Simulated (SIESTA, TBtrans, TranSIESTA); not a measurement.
# Green-function transport: Bi chain with an O atom on top of one atom, part 5 of 5

Aim: the current through Bi chain with an O atom on top of one atom as the bias grows, with the potential solved under bias. The current runs along the third cell vector; the first and last atoms are layers of the leads.

SIESTA 5.4.2, TranSIESTA 5.4.2 and TBtrans 5.4.2; PBE, numerical atomic orbitals (DZP), PseudoDojo norm-conserving files converted to PSML; Green functions with half-infinite leads (the session's first sound run).

So far, transmission at the Fermi level: step 4 (T(E) at 0 V) 1.65; step 11 (bias 0.8 V) 1.61; step 12 (bias 1 V) 1.59; step 15 (case bias reversed, bias -0.2 V) 1.65; step 16 (case bias reversed, bias -0.4 V) 1.64.

## 17. The open system under bias, case bias reversed, bias -0.6 V (continued)

Level of this step: PBE, numerical atomic orbitals (DZP), PseudoDojo norm-conserving files converted to PSML; open system by non-equilibrium Green functions (TranSIESTA).

Electrostatic, mean over the points within 1.5 Å of the atoms' projections. The potential energy less that at 0 V, bias -0.6 V by z:

z (Å), potential energy less that at 0 V, bias -0.6 V (eV) and a bar from the least value:
```
        0     -0.300 
        2     -0.289 #
        4     -0.280 #
        6     -0.279 #
        8     -0.296 
       10     -0.164 #######
       12     -0.149 ########
       14     -0.176 ######
       16     -0.006 ###############
       18      0.176 ########################
       20      0.135 ######################
       22      0.187 #########################
       24      0.290 ##############################
       26      0.276 #############################
       28      0.281 #############################
       30      0.291 ##############################
```

The open region is not held to a fixed charge; it ends 0.0049 electron under neutrality, which is small. Over a third of the bias falls in the electrode layers or within 2 Å of them; a longer scattering region was not tried.

## 18. Transmission and current under bias, case bias reversed, bias -0.6 V

This step: PBE, numerical atomic orbitals (DZP), PseudoDojo norm-conserving files converted to PSML; open system by non-equilibrium Green functions (TBtrans 5.4.2).

File TBT.fdf:

```
TS.Voltage -0.6 eV
%block TBT.k
  1 0 0 0.0
  0 1 0 0.0
  0 0 1 0.0
%endblock TBT.k
%block TBT.Contour.line
  from -2.0125 eV to 2.0125 eV
  delta 0.025 eV
  method mid-rule
%endblock TBT.Contour.line
TBT.T.Bulk true
TBT.DOS.Gf true
TBT.T.Eig 3
TBT.Elecs.Eta 0.0001 eV
TBT.DOS.A true
TBT.Current.Orb true
%include DEV.fdf
```

Command:

```sh
$ OMP_NUM_THREADS=1 mpirun -n 4 tbtrans TBT.fdf > reverse.tbt-0.6.out
```

Output:

```text
[set-up: chosen lines alone; mixer, timer, moment and ruler lines and repeats of a warning are left out throughout]
                           *  WELCOME TO TBtrans  *
reinit: Reading from file TBT.fdf
reinit: System Label: DEV
tbt: Number of transport k-points = 1
tbt: Electronic temperature (reference)             =  300.0000 K
tbt: Voltage                                        =   -0.6000 Volts
tbt:           >> Electrodes <<
tbt: >> Left
tbt:   Chemical shift                               =   -0.300000 eV
tbt:   Electronic temperature                       =  300.000000 K
[...]
tbt:   Chemical shift                               =    0.300000 eV
tbt:   Electronic temperature                       =  300.000000 K
tbt:   Electrode self-energy imaginary Eta          =  0.1000E-03 eV
ts:              >> TBtrans contour <<
 Left principal cell is perfect!
 Right principal cell is perfect!
Region (6): [A]-device
  [ 4 -- 9 ]
  [ 1 -- 3 ]
  [ 4 -- 5 ]
  [ 10 -- 12 ]
  [ 8 -- 9 ]
Region (3): [TRI] device region
tbt: [memory] sum of electrode and sparse: 930.520 kB
tbt: Estimated file size of DEV.TBT.nc: 5.333 MB
[...]
Currents (ensure entire Fermi function window):
Left -> Right, V [V] / I [A]: -.600000     V / -.374145E-04 A
Left -> Right, V [V] / P [W]: -.600000     V / -.117186E-04 W
```

The job ended after 1.5 s (4 MPI ranks of Arm Neoverse V1, shared host; peak memory 0.22 GiB).

One spin; bias -0.6 V. Transmission against energy, zero at the mean Fermi level:

| energy (eV) | transmission |
| --- | --- |
| -2.000 | 0.0726 |
| -1.900 | 0.0187 |
| -1.800 | 8.0e-4 |
| -1.700 | 0.117 |
| -1.600 | 0.283 |
| -1.500 | 0.442 |
| -1.400 | 0.581 |
| -1.300 | 0.693 |
| -1.200 | 0.784 |
| -1.100 | 1.00 |
| -1.000 | 1.01 |
| -0.900 | 1.03 |
| -0.800 | 1.06 |
| -0.700 | 1.11 |
| -0.600 | 1.16 |
| -0.500 | 1.22 |
| -0.400 | 1.30 |
| -0.300 | 1.38 |
| -0.200 | 1.47 |
| -0.100 | 1.55 |
| 0.000 | 1.63 |
| 0.100 | 1.69 |
| 0.200 | 1.74 |
| 0.300 | 1.77 |
| 0.400 | 1.80 |
| 0.500 | 1.81 |
| 0.600 | 1.83 |
| 0.700 | 1.83 |
| 0.800 | 1.84 |
| 0.825 | 1.84 |
| 0.900 | 1.84 |
| 1.000 | 1.83 |
| 1.100 | 1.82 |
| 1.200 | 1.79 |
| 1.300 | 1.75 |
| 1.400 | 1.64 |
| 1.500 | 0.980 |
| 1.600 | 0.980 |
| 1.700 | 0.981 |
| 1.800 | 0.981 |
| 1.900 | 0.981 |
| 2.000 | 0.981 |

The current is -74.8 μA for both spins, so I/V is 1.61 G0. TBtrans prints one spin, half of that.

## 19. Side by side

The runs compared:

| bias (V) | current (A, both spins) |
| --- | --- |
| -0.6 | -7.48e-5 |
| -0.4 | -5.05e-5 |
| -0.2 | -2.54e-5 |
| 0.2 | 2.54e-5 |
| 0.4 | 5.05e-5 |
| 0.6 | 7.48e-5 |
| 0.8 | 9.82e-5 |
| 1 | 1.21e-4 |

The runs together. The transmission by energy, zero at the mean Fermi level:

| energy (eV) | -0.6 | -0.4 | 0.2 | 0.4 | 0.8 | 1 |
| --- | --- | --- | --- | --- | --- | --- |
| -2.0000 | 0.0726 | 0.0812 | 0.0866 | 0.0812 | 0.0613 | 0.0484 |
| -1.7500 | 0.0155 | 0.00818 | 0.00538 | 0.00818 | 0.114 | 0.160 |
| -1.5000 | 0.442 | 0.419 | 0.387 | 0.419 | 0.472 | 0.507 |
| -1.2500 | 0.741 | 0.753 | 0.857 | 0.753 | 0.750 | 0.766 |
| -1.0000 | 1.01 | 0.984 | 0.972 | 0.984 | 1.09 | 0.892 |
| -0.7500 | 1.08 | 1.08 | 1.07 | 1.08 | 1.09 | 1.11 |
| -0.5000 | 1.22 | 1.23 | 1.24 | 1.23 | 1.21 | 1.19 |
| -0.2500 | 1.43 | 1.45 | 1.46 | 1.45 | 1.40 | 1.36 |
| 0.0000 | 1.63 | 1.64 | 1.65 | 1.64 | 1.61 | 1.59 |
| 0.2500 | 1.76 | 1.75 | 1.75 | 1.75 | 1.76 | 1.76 |
| 0.5000 | 1.81 | 1.80 | 1.80 | 1.80 | 1.83 | 1.84 |
| 0.7500 | 1.84 | 1.82 | 1.82 | 1.82 | 1.85 | 1.87 |
| 0.8250 | 1.84 | 1.83 | 1.82 | 1.83 | 1.85 | 1.87 |
| 0.9000 | 1.84 | 1.83 | 1.82 | 1.83 | 1.85 | 1.86 |
| 1.0000 | 1.83 | 1.83 | 1.82 | 1.83 | 1.84 | 1.83 |
| 1.2500 | 1.77 | 1.80 | 1.81 | 1.80 | 1.71 | 1.52 |
| 1.5000 | 0.980 | 1.66 | 1.75 | 1.66 | 0.980 | 0.980 |
| 1.7500 | 0.981 | 0.981 | 0.980 | 0.981 | 0.981 | 0.981 |
| 2.0000 | 0.981 | 0.979 | 0.979 | 0.979 | 0.982 | 0.982 |

## 20. Current against voltage, case bias reversed

This step: PBE, numerical atomic orbitals (DZP), PseudoDojo norm-conserving files converted to PSML; open system by non-equilibrium Green functions (SIESTA post-processed).

Table of current through one cell, both spins by bias:

| bias (V) | self-consistent (μA) | from the zero-bias transmission (μA) |
| --- | --- | --- |
| 0.000 | 0 | 0 |
| -0.200 | -25.4 | -25.5 |
| -0.400 | -50.5 | -50.7 |
| -0.600 | -74.8 | -75.6 |

## 21. Outcome

| Property | Result |
| --- | --- |
| conductance, first run | 1.65 G₀ |
| current at 1 V, first run | 121 μA |
| current at -0.6 V, bias reversed | -74.8 μA |

In words: The junction conducts 1.65 G0 at zero bias and carries 121 μA at 1 V. At ±0.6 V the two polarities carry the same current, as the symmetry of the junction demands. The junction passes 55 % of what the lead's channels allow. At 1 V the self-consistent current is 0.97 times what the zero-bias transmission gives. The geometry stands as built, unrelaxed; at zero bias the first case bears forces up to 6.0 eV/Å on atoms away from the electrode layers. The leads are evenly spaced chains of single atoms, an idealisation: real ones can dimerise or buckle, and some carry moments. Spin-orbit coupling is left out. Of the session's 24 records, 6 are not shown: repeated electrode runs and relaxations, cycles of the same form as earlier ones, some side tests of settings, or summaries that rest on unsound runs.

[Logs are printed without paths, hosts, clocks, repeated set-up lines and the standing remarks that a program may print on its own settings, such as how far it seeks lower states.]

[Hosts, paths, dates, database ids (printed as entryN), source tags and the programs' standing remarks are cut or masked in the printed files.]

[The hand estimate by Mott's formula is printed only where it lies within 25 % of the full integral.]
